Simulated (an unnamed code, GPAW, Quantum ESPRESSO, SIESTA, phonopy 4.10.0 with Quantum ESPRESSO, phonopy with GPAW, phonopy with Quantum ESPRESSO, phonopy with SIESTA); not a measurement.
## MgSiSe3 (Pm-3m): frozen phonons in the unit cell

Is this structure of MgSiSe3 (Pm-3m) stable at the zone centre, and do the programs agree?

Calculated with Quantum ESPRESSO 7.5; DFT LDA, plane waves, GBRV ultrasoft pseudopotentials (first level).

The structure was built from a prototype and need not be the compound's stable phase.

**1. The starting structure**

It takes space group Pm-3m (No. 221, cubic). The conventional cell has a = 4.665 Å, b = 4.665 Å, c = 4.665 Å, α = 90.00°, β = 90.00°, γ = 90.00°. Nearest to Mg lie 12 Se at 3.30 Å. Nearest to Si lie 6 Se at 2.33 Å. Nearest to Se lie 2 Si at 2.33 Å and 4 Mg at 3.30 Å. Farther neighbours and most contacts between anions are not listed.

**2. A first look**

A cheap run with smearing and empty bands tells whether the crystal has a gap, which sets the smearing width and the k meshes later on.

This step: DFT LDA, scalar-relativistic, plane waves, PAW; PAW set soft_1 (unnamed code).

Contents of input.yaml:

```yaml
crystal:
  lattice:
    - [4.6648, 0.0, 0.0]
    - [0.0, 4.6648, 0.0]
    - [0.0, 0.0, 4.6648]
  atoms:
    - { symbol: Mg, position: [0.0, 0.0, 0.0] }
    - { symbol: Si, position: [0.5, 0.5, 0.5] }
    - { symbol: Se, position: [0.5, 0.5, 0.0] }
    - { symbol: Se, position: [0.5, 0.0, 0.5] }
    - { symbol: Se, position: [0.0, 0.5, 0.5] }
kpoints:
  mp_grid: { grid: [4, 4, 4] }
hamiltonian:
  xc: lda
  pseudopotentials: { kind: paw, paw: { folder: soft_1 }, xc_functional: pbe }
scf:
  occupations: { method: gaussian, width: 0.1 }
output:
  forces: true
  stress: true
  eigenvalues: true
```

Started as:

```sh
dft run input.yaml --threads 4 --pin off --max-ram 9216MiB --backend cpu --events-out ev --progress --plain --runs-dir out
```

Numbers of over 12 decimals in the logs are rounded to 6 here.

Log:

```text
Engine: dft, aarch64-unknown-linux-gnu
Pseudopotentials: kind: paw
Pseudopotential: Mg, paw, valence charge 10, recommended cutoff 420 eV (normal), soft_1/Mg.paw
Pseudopotential: Si, paw, valence charge 4, recommended cutoff 420 eV (normal), soft_1/Si.paw
Pseudopotential: Se, paw, valence charge 16, recommended cutoff 420 eV (normal), soft_1/Se.paw
Functional definition: SPW92
  exchange = slater_x
  correlation = pw_c
Crystal: 5 atoms, lattice volume = 101.508 Å³
Basis set: ecut = 420 eV, 1935 PW (Γ)
Bands: 38, of which v1, the nominal top of the filled ones, is band 31 counted from 1 (30 counted from 0)
Symmetry: 48 space group operations
Space group: Pm-3m (ITA 221), of the structure as read, at distance tolerance 4.7e-5 Å
k-points: 10 of 64
Non-local potential: Mg, projectors of the file, l = 0: 3, l = 1: 2, l = 2: 1
Non-local potential: Si, projectors of the file, l = 0: 2, l = 1: 2, l = 2: 1
[...]
--- Forces (eV/Å), atoms counted from 1 ---
  atom   1  Mg    -0.00000000    -0.00000000    -0.00000000
  atom   2  Si     0.00000000     0.00000000    -0.00000000
  atom   3  Se    -0.00000000     0.00000000     0.00000000
  atom   4  Se    -0.00000000     0.00000000    -0.00000000
  atom   5  Se    -0.00000000     0.00000000     0.00000000
  max |Σ_I F_I| component: 5.60e-30 eV/Å
--- Stress (GPa, compression-positive) ---
        5.070917       0.000000       0.000000
        0.000000       5.070917       0.000000
        0.000000       0.000000       5.070917
  P = ⅓ Tr σ = 5.0709 GPa (50.709 kbar)
--- Band table (eV; the first three rows and the last of 10) ---
  k-point 0: bands = [... 27 lower, 7.5471, 7.5471, 7.6015, 7.6015, 7.6015, 8.9775, 12.6668, 12.6668, ... 2 higher]
  k-point 1: bands = [... 27 lower, 6.6448, 6.6448, 7.0277, 7.6558, 7.6558, 10.8010, 12.9144, 12.9319, ... 2 higher]
  k-point 2: bands = [... 27 lower, 5.8896, 6.6129, 7.7402, 7.7402, 9.5321, 9.7089, 12.4486, 13.2999, ... 2 higher]
  k-point 9: bands = [... 27 lower, 7.0364, 7.5702, 9.5575, 9.5575, 9.5575, 10.7653, 10.7653, 10.7653, ... 2 higher]
[key lines of the parts left out:]
SCF converged after 8 iterations
Free energy (F): -18660.312050 eV
Fermi energy:    8.443387 eV
```

Elapsed: 0.69 s, on 4 threads of Arm Neoverse V2, shared host; peak memory 0.36 GiB.

Worked out from the results:

| Quantity | Value |
| --- | --- |
| pressure | 5.071 GPa |
| volume per atom | 20.30 Å³ |
| gap on the k-mesh | 0 eV |

No gap opens on this mesh, so smearing is kept; the start stands at 5.1 GPa.

**3. The level's own cell, Quantum ESPRESSO LDA**

A level has its own equilibrium cell, which is sought here; levels that aren't relaxed below take the first one's cell. Plane waves with GBRV ultrasoft potentials: the basis doesn't move with the atoms and converges with the cutoff.

This step: DFT LDA, plane waves, GBRV ultrasoft pseudopotentials (Quantum ESPRESSO 7.5).

Contents of relax.py:

```python
import os
import numpy as np
from ase.io import read, write
from ase.calculators.espresso import Espresso, EspressoProfile
from ase.constraints import FixSymmetry
from ase.optimize import BFGS
from ase.filters import FrechetCellFilter

def calculator(label):
    return Espresso(profile=EspressoProfile(command='mpirun -n 4 pw.x -nk 4', pseudo_dir=os.path.abspath('pseudo')), directory=label,
                    pseudopotentials={'Mg': 'Mg.upf', 'Si': 'Si.upf', 'Se': 'Se.upf'}, kpts=(8, 8, 8),
                    input_data=dict(ecutwfc=61.0, ecutrho=366.0, occupations='smearing', smearing='fd', degauss=0.00735, conv_thr=1e-10,
                                    mixing_beta=0.7, electron_maxstep=200, tprnfor=True, tstress=True, disk_io='none'))

atoms = read('POSCAR')
atoms.set_constraint(FixSymmetry(atoms, symprec=1e-3))
atoms.calc = calculator('relax')
opt = BFGS(FrechetCellFilter(atoms), trajectory='relax.traj')
if not opt.run(fmax=0.002, steps=80):
    raise RuntimeError('relaxation not converged')
print('cell', atoms.cell.cellpar().round(4), 'volume per atom', round(atoms.get_volume() / len(atoms), 4))
```

Contents of POSCAR:

```
Mg Si Se
 1.0000000000000000
     4.6647999999999996    0.0000000000000000    0.0000000000000000
     0.0000000000000000    4.6647999999999996    0.0000000000000000
     0.0000000000000000    0.0000000000000000    4.6647999999999996
 Mg  Si  Se 
   1   1   3
Direct
  0.0000000000000000  0.0000000000000000  0.0000000000000000
  0.5000000000000000  0.5000000000000000  0.5000000000000000
  0.5000000000000000  0.5000000000000000  0.0000000000000000
  0.5000000000000000  0.0000000000000000  0.5000000000000000
  0.0000000000000000  0.5000000000000000  0.5000000000000000
```

Started as:

```sh
python relax.py
```

Log:

```text
[clock times left out]
Step          Energy          fmax
BFGS:    0    -3595.693182        0.599016
BFGS:    1    -3595.707957        0.546547
BFGS:    2    -3595.785394        0.036171
BFGS:    3    -3595.785856        0.002460
BFGS:    4    -3595.785861        0.000020
cell [ 4.7633  4.7633  4.7633 90.     90.     90.    ] volume per atom 21.6149
```

Hardware: 4 MPI ranks.

Step by step:

```csv
step,energy less that of the first step (eV),volume (Å³)
1,0.0000,101.51
2,-0.0148,102.03
3,-0.0922,107.64
4,-0.0927,108.04
5,-0.0927,108.07
```

| conventional cell, symmetrised | before | after | change |
| --- | --- | --- | --- |
| a (Å) | 4.665 | 4.763 | +2.1 % |
| b (Å) | 4.665 | 4.763 | +2.1 % |
| c (Å) | 4.665 | 4.763 | +2.1 % |
| volume (Å³/atom) | 20.30 | 21.61 | +6.5 % |

The relaxed structure:

```cif
data_structure
_symmetry_space_group_name_H-M 'P 1'
_symmetry_Int_Tables_number 1
_cell_length_a 4.7633
_cell_length_b 4.7633
_cell_length_c 4.7633
_cell_angle_alpha 90.000
_cell_angle_beta 90.000
_cell_angle_gamma 90.000
_cell_volume 108.07
loop_
_atom_site_label
_atom_site_type_symbol
_atom_site_fract_x
_atom_site_fract_y
_atom_site_fract_z
_atom_site_occupancy
Mg1 Mg 0.00000 0.00000 0.00000 1
Si2 Si 0.50000 0.50000 0.50000 1
Se3 Se 0.50000 0.50000 0.00000 1
Se4 Se 0.50000 0.00000 0.50000 1
Se5 Se 0.00000 0.50000 0.50000 1
```

Numbers from this step:

```yaml
volume_per_atom: 21.61 Å³
```

The cutoff is raised for this step, since the stress converges more slowly than the forces and a low one would shrink the cell.

**4. Displaced cells, Quantum ESPRESSO LDA (own cell)**

At the zone centre all cells move alike, so single atoms of the unit cell are moved, by 0.02 Å along the few directions that symmetry leaves unlike.

Contents of forces.py:

```python
import os
import numpy as np
from ase.io import read, write
from ase.calculators.espresso import Espresso, EspressoProfile
from glob import glob

def calculator(label):
    return Espresso(profile=EspressoProfile(command='mpirun -n 4 pw.x -nk 4', pseudo_dir=os.path.abspath('pseudo')), directory=label,
                    pseudopotentials={'Mg': 'Mg.upf', 'Si': 'Si.upf', 'Se': 'Se.upf'}, kpts=(8, 8, 8),
                    input_data=dict(ecutwfc=45.0, ecutrho=270.0, occupations='smearing', smearing='fd', degauss=0.00735, conv_thr=1e-10,
                                    mixing_beta=0.7, electron_maxstep=200, tprnfor=True, tstress=False, disk_io='none'))

forces = []
for name in sorted(glob('POSCAR-*')):
    atoms = read(name, format='vasp')
    atoms.calc = calculator(name.replace('POSCAR', 'disp'))
    forces.append(atoms.get_forces())
    print(name, 'energy', round(atoms.get_potential_energy(), 6), 'eV  largest force', round(float(abs(forces[-1]).max()), 5), 'eV/A', flush=True)
np.save('forces.npy', np.array(forces))
```

Contents of POSCAR:

```
Mg Si Se
 1.0000000000000000
     4.7632962000000019    0.0000000000000000    0.0000000000000000
     0.0000000000000000    4.7632962000000019    0.0000000000000000
     0.0000000000000000    0.0000000000000000    4.7632962000000019
 Mg  Si  Se 
   1   1   3
Direct
  0.0000000000000000  0.0000000000000000  0.0000000000000000
  0.5000000000000000  0.5000000000000000  0.5000000000000000
  0.5000000000000000  0.5000000000000000  0.0000000000000000
  0.5000000000000000  0.0000000000000000  0.5000000000000000
  0.0000000000000000  0.5000000000000000  0.5000000000000000
```

Contents of displace.py:

```python
import phonopy
from phonopy.interface.calculator import read_crystal_structure, write_supercells_with_displacements

cell, info = read_crystal_structure('POSCAR', interface_mode='vasp')
ph = phonopy.Phonopy(cell, supercell_matrix=[1, 1, 1], primitive_matrix='P')
ph.generate_displacements(distance=0.02)
write_supercells_with_displacements('vasp', ph.supercell, ph.supercells_with_displacements)
ph.save('phonopy_disp.yaml')
print(len(ph.supercells_with_displacements), 'displaced supercells of', len(ph.supercell), 'atoms')
```

Started as:

```sh
python displace.py
python forces.py
```

Log:

```text
POSCAR-001 energy -3595.780916 eV  largest force 0.03009 eV/A
POSCAR-002 energy -3595.780043 eV  largest force 0.12582 eV/A
POSCAR-003 energy -3595.779819 eV  largest force 0.15207 eV/A
```

The largest force components lie between 0.030 and 0.15 eV/Å. The forces are taken at 45 Ry, well under the cutoff of the relaxation, so they carry a larger basis error.

**5. Force constants by phonopy, Quantum ESPRESSO LDA (own cell)**

Forces over shifts give the constants, symmetry fills in the rest, and the drift of the forces is removed so that the acoustic modes vanish at Γ.

Contents of phonons.py:

```python
import numpy as np
import phonopy

ph = phonopy.load('phonopy_disp.yaml', produce_fc=False, is_nac=False)
f = np.load('forces.npy')
ph.forces = f - f.mean(axis=1, keepdims=True)
ph.produce_force_constants()
ph.symmetrize_force_constants()
ph.run_qpoints([[0, 0, 0]])
print('THz', np.round(ph.qpoints.frequencies[0], 3))
ph.set_irreps([0, 0, 0], degeneracy_tolerance=0.05)
ph.show_irreps()
```

Started as:

```sh
python phonons.py
```

Log:

```text
THz [-4.405 -4.405 -4.405 -3.424 -3.424 -3.424 -1.756 -1.756 -1.756 -0.
  0.     0.     8.163  8.163  8.163]

-------------------------------
  Irreducible representations
-------------------------------
q-point: [0. 0. 0.]
Point group: m-3m
Point group at q-point: m-3m

Original rotation matrices:

     1         2         3         4         5         6
 --------  --------  --------  --------  --------  --------
  1  0  0  -1  0  0   0 -1  0   0  1  0  -1  0  0   1  0  0
  0  1  0   0 -1  0   1  0  0  -1  0  0   0 -1  0   0  1  0
  0  0  1   0  0 -1   0  0  1   0  0 -1   0  0  1   0  0 -1

     7         8         9        10        11        12
 --------  --------  --------  --------  --------  --------
  0  1  0   0 -1  0   1  0  0  -1  0  0   0 -1  0   0  1  0
 -1  0  0   1  0  0   0 -1  0   0  1  0  -1  0  0   1  0  0
  0  0  1   0  0 -1   0  0 -1   0  0  1   0  0 -1   0  0  1

    13        14        15        16        17        18
 --------  --------  --------  --------  --------  --------
 -1  0  0   1  0  0   0  1  0   0 -1  0   0  0  1   0  0 -1
  0  1  0   0 -1  0   1  0  0  -1  0  0   1  0  0  -1  0  0
  0  0 -1   0  0  1   0  0 -1   0  0  1   0  1  0   0 -1  0

    19        20        21        22        23        24
 --------  --------  --------  --------  --------  --------
  0  0  1   0  0 -1   0  0  1   0  0 -1   0  0  1   0  0 -1
  0 -1  0   0  1  0  -1  0  0   1  0  0   0  1  0   0 -1  0
  1  0  0  -1  0  0   0 -1  0   0  1  0  -1  0  0   1  0  0

    25        26        27        28        29        30
 --------  --------  --------  --------  --------  --------
  0  0 -1   0  0  1   0  0 -1   0  0  1   0  0 -1   0  0  1
  1  0  0  -1  0  0   0 -1  0   0  1  0  -1  0  0   1  0  0
  0 -1  0   0  1  0  -1  0  0   1  0  0   0  1  0   0 -1  0

    31        32        33        34        35        36
 --------  --------  --------  --------  --------  --------
  0  0 -1   0  0  1   0  1  0   0 -1  0   1  0  0  -1  0  0
[...]
37        38        39        40        41        42
 --------  --------  --------  --------  --------  --------
[...]
43        44        45        46        47        48
 --------  --------  --------  --------  --------  --------
[...]
Transformation matrix:

 1.000  0.000  0.000
 0.000  1.000  0.000
 0.000  0.000  1.000

Rotation matrices after transformation matrix:

     E         i        C4        S4       C4^2       sgh
 --------  --------  --------  --------  --------  --------
[...]
C4        S4       C4^2       sgh       C2        sgd
 --------  --------  --------  --------  --------  --------
[...]
C4^2       sgh       C2        sgd       C3        S6
 --------  --------  --------  --------  --------  --------
[...]
C2        sgd       C3        S6        C4        S4
 --------  --------  --------  --------  --------  --------
[...]
C3        S6        C2        sgd       C3        S6
 --------  --------  --------  --------  --------  --------
[...]
C4        S4        C3        S6        C4        S4
 --------  --------  --------  --------  --------  --------
[...]
0  1  0   0 -1  0   0  0  1   0  0 -1   0  0  1   0  0 -1
  1  0  0  -1  0  0   1  0  0  -1  0  0   0 -1  0   0  1  0

    C3        S6        C2        sgd       C3        S6
 --------  --------  --------  --------  --------  --------
  0 -1  0   0  1  0  -1  0  0   1  0  0   0 -1  0   0  1  0
  0  0  1   0  0 -1   0  0  1   0  0 -1   0  0 -1   0  0  1
 -1  0  0   1  0  0   0  1  0   0 -1  0   1  0  0  -1  0  0

    C2        sgd       C3        S6        C4        S4
 --------  --------  --------  --------  --------  --------
 -1  0  0   1  0  0   0  1  0   0 -1  0   1  0  0  -1  0  0
  0  0 -1   0  0  1   0  0 -1   0  0  1   0  0 -1   0  0  1
  0 -1  0   0  1  0  -1  0  0   1  0  0   0  1  0   0 -1  0

Character table:

  1 (  -4.405): T1u
    ( 3,   0.0) ( 3, 180.0) ( 1,   0.0) ( 1, 180.0) ( 1, 180.0) ( 1,   0.0)
    ( 1,   0.0) ( 1, 180.0) ( 1, 180.0) ( 1,   0.0) ( 1, 180.0) ( 1,   0.0)
    ( 1, 180.0) ( 1,   0.0) ( 1, 180.0) ( 1,   0.0) ( 0,   0.0) ( 0,   0.0)
    ( 1, 180.0) ( 1,   0.0) ( 0,   0.0) ( 0,   0.0) ( 1,   0.0) ( 1, 180.0)
    ( 0,   0.0) ( 0,   0.0) ( 1, 180.0) ( 1,   0.0) ( 0,   0.0) ( 0,   0.0)
    ( 1,   0.0) ( 1, 180.0) ( 0,   0.0) ( 0,   0.0) ( 1,   0.0) ( 1, 180.0)
    ( 0,   0.0) ( 0,   0.0) ( 1, 180.0) ( 1,   0.0) ( 0,   0.0) ( 0,   0.0)
    ( 1, 180.0) ( 1,   0.0) ( 0,   0.0) ( 0,   0.0) ( 1,   0.0) ( 1, 180.0)

  4 (  -3.424): T2u
    ( 3,   0.0) ( 3, 180.0) ( 1, 180.0) ( 1,   0.0) ( 1, 180.0) ( 1,   0.0)
    ( 1, 180.0) ( 1,   0.0) ( 1, 180.0) ( 1,   0.0) ( 1,   0.0) ( 1, 180.0)
    ( 1, 180.0) ( 1,   0.0) ( 1,   0.0) ( 1, 180.0) ( 0,   0.0) ( 0,   0.0)
    ( 1,   0.0) ( 1, 180.0) ( 0,   0.0) ( 0,   0.0) ( 1, 180.0) ( 1,   0.0)
    ( 0,   0.0) ( 0,   0.0) ( 1,   0.0) ( 1, 180.0) ( 0,   0.0) ( 0,   0.0)
    ( 1, 180.0) ( 1,   0.0) ( 0,   0.0) ( 0,   0.0) ( 1, 180.0) ( 1,   0.0)
    ( 0,   0.0) ( 0,   0.0) ( 1,   0.0) ( 1, 180.0) ( 0,   0.0) ( 0,   0.0)
    ( 1,   0.0) ( 1, 180.0) ( 0,   0.0) ( 0,   0.0) ( 1, 180.0) ( 1,   0.0)

  7 (  -1.756): T1u
[...]
10 (  -0.000): T1u
[...]
13 (   8.163): T1u
    ( 3,   0.0) ( 3, 180.0) ( 1,   0.0) ( 1, 180.0) ( 1, 180.0) ( 1,   0.0)
    ( 1,   0.0) ( 1, 180.0) ( 1, 180.0) ( 1,   0.0) ( 1, 180.0) ( 1,   0.0)
    ( 1, 180.0) ( 1,   0.0) ( 1, 180.0) ( 1,   0.0) ( 0,   0.0) ( 0,   0.0)
    ( 1, 180.0) ( 1,   0.0) ( 0,   0.0) ( 0,   0.0) ( 1,   0.0) ( 1, 180.0)
    ( 0,   0.0) ( 0,   0.0) ( 1, 180.0) ( 1,   0.0) ( 0,   0.0) ( 0,   0.0)
    ( 1,   0.0) ( 1, 180.0) ( 0,   0.0) ( 0,   0.0) ( 1,   0.0) ( 1, 180.0)
    ( 0,   0.0) ( 0,   0.0) ( 1, 180.0) ( 1,   0.0) ( 0,   0.0) ( 0,   0.0)
    ( 1, 180.0) ( 1,   0.0) ( 0,   0.0) ( 0,   0.0) ( 1,   0.0) ( 1, 180.0)
```

Numbers from this step:

| Property | Result |
| --- | --- |
| highest optical zone-centre mode (no LO-TO term) | 272.3 cm⁻¹ |
| lowest optical zone-centre mode | -146.9 cm⁻¹ |

No LO-TO term; unit eigenvectors of the mass-weighted matrix. Modes at Γ, with each element's share of the kinetic energy (negative means imaginary):

```csv
mode,frequency (cm⁻¹),symmetry,Mg %,Si %,Se %
1,-146.9,T1u,76,4,21
2,-146.9,T1u,76,4,21
3,-146.9,T1u,76,4,21
4,-114.2,T2u,0,0,100
5,-114.2,T2u,0,0,100
6,-114.2,T2u,0,0,100
7,-58.6,T1u,16,43,41
8,-58.6,T1u,16,43,41
9,-58.6,T1u,16,43,41
10,0.0,T1u,8,10,82
11,0.0,T1u,8,10,82
12,0.0,T1u,8,10,82
13,272.3,T1u,0,44,56
14,272.3,T1u,0,44,56
15,272.3,T1u,0,44,56
```

Displacements in mode 1 (-146.9 cm⁻¹), the largest set to 1:
```
Mg1  1.00 -0.30 -0.02
Si2  0.21 -0.06  0.00
Se3 -0.20  0.06  0.00
Se4 -0.20 -0.01  0.00
Se5  0.03  0.06  0.00
```

Displacements in mode 6 (-114.2 cm⁻¹), the largest set to 1:
```
Mg1  0.00  0.00  0.00
Si2  0.00  0.00  0.00
Se3  1.00 -0.13  0.00
Se4 -1.00  0.00 -0.05
Se5  0.00  0.13  0.05
```

The lowest optical mode at Γ is imaginary, 147i cm⁻¹.

**6. Displaced cells, GPAW LDA**

Plane waves don't move with the atoms and converge with the cutoff; the PAW setups add fixed atomic parts.

This step: DFT LDA, scalar-relativistic, plane waves, GPAW PAW setups (GPAW 26.7.0).

Contents of forces.py:

```python
import os
import numpy as np
from ase.io import read, write
from gpaw import GPAW, PW, FermiDirac
from glob import glob
from ase.parallel import parprint, world

def calculator(label):
    return GPAW(mode=PW(650), xc='LDA', kpts={'size': (8, 8, 8), 'gamma': True}, occupations=FermiDirac(0.1),
                convergence={'forces': 1e-4, 'density': 1e-7}, maxiter=200, txt=label + '.txt')

forces = []
for name in sorted(glob('POSCAR-*')):
    atoms = read(name, format='vasp')
    atoms.calc = calculator(name.replace('POSCAR', 'disp'))
    forces.append(atoms.get_forces())
    parprint(name, 'energy', round(atoms.get_potential_energy(), 6), 'eV  largest force', round(float(abs(forces[-1]).max()), 5), 'eV/A', flush=True)
if world.rank == 0:
    np.save('forces.npy', np.array(forces))
```

POSCAR is that of step 4.

displace.py is that of step 4.

Started as:

```sh
python displace.py
mpirun -n 4 gpaw python forces.py
```

Log:

```text
POSCAR-001 energy -20.641617 eV  largest force 0.03042 eV/A
POSCAR-002 energy -20.640677 eV  largest force 0.12826 eV/A
POSCAR-003 energy -20.640448 eV  largest force 0.15407 eV/A
```

Hardware: 4 MPI ranks.

Numbers from this step:

```
net force left over, by displaced cell : 0, 0, 0 eV/Å
```

The largest force components lie between 0.030 and 0.15 eV/Å.

[end of part 1 of 2]

[Host names and launcher messages were left out of these logs when they were recorded.]

[Logs are printed without paths, hosts, clocks, repeated set-up lines and the standing remarks that a program may print on its own settings, such as how far it seeks lower states.]

[Hosts, paths, dates, database ids (printed as entryN), source tags and the programs' standing remarks are cut or masked in the printed files.]
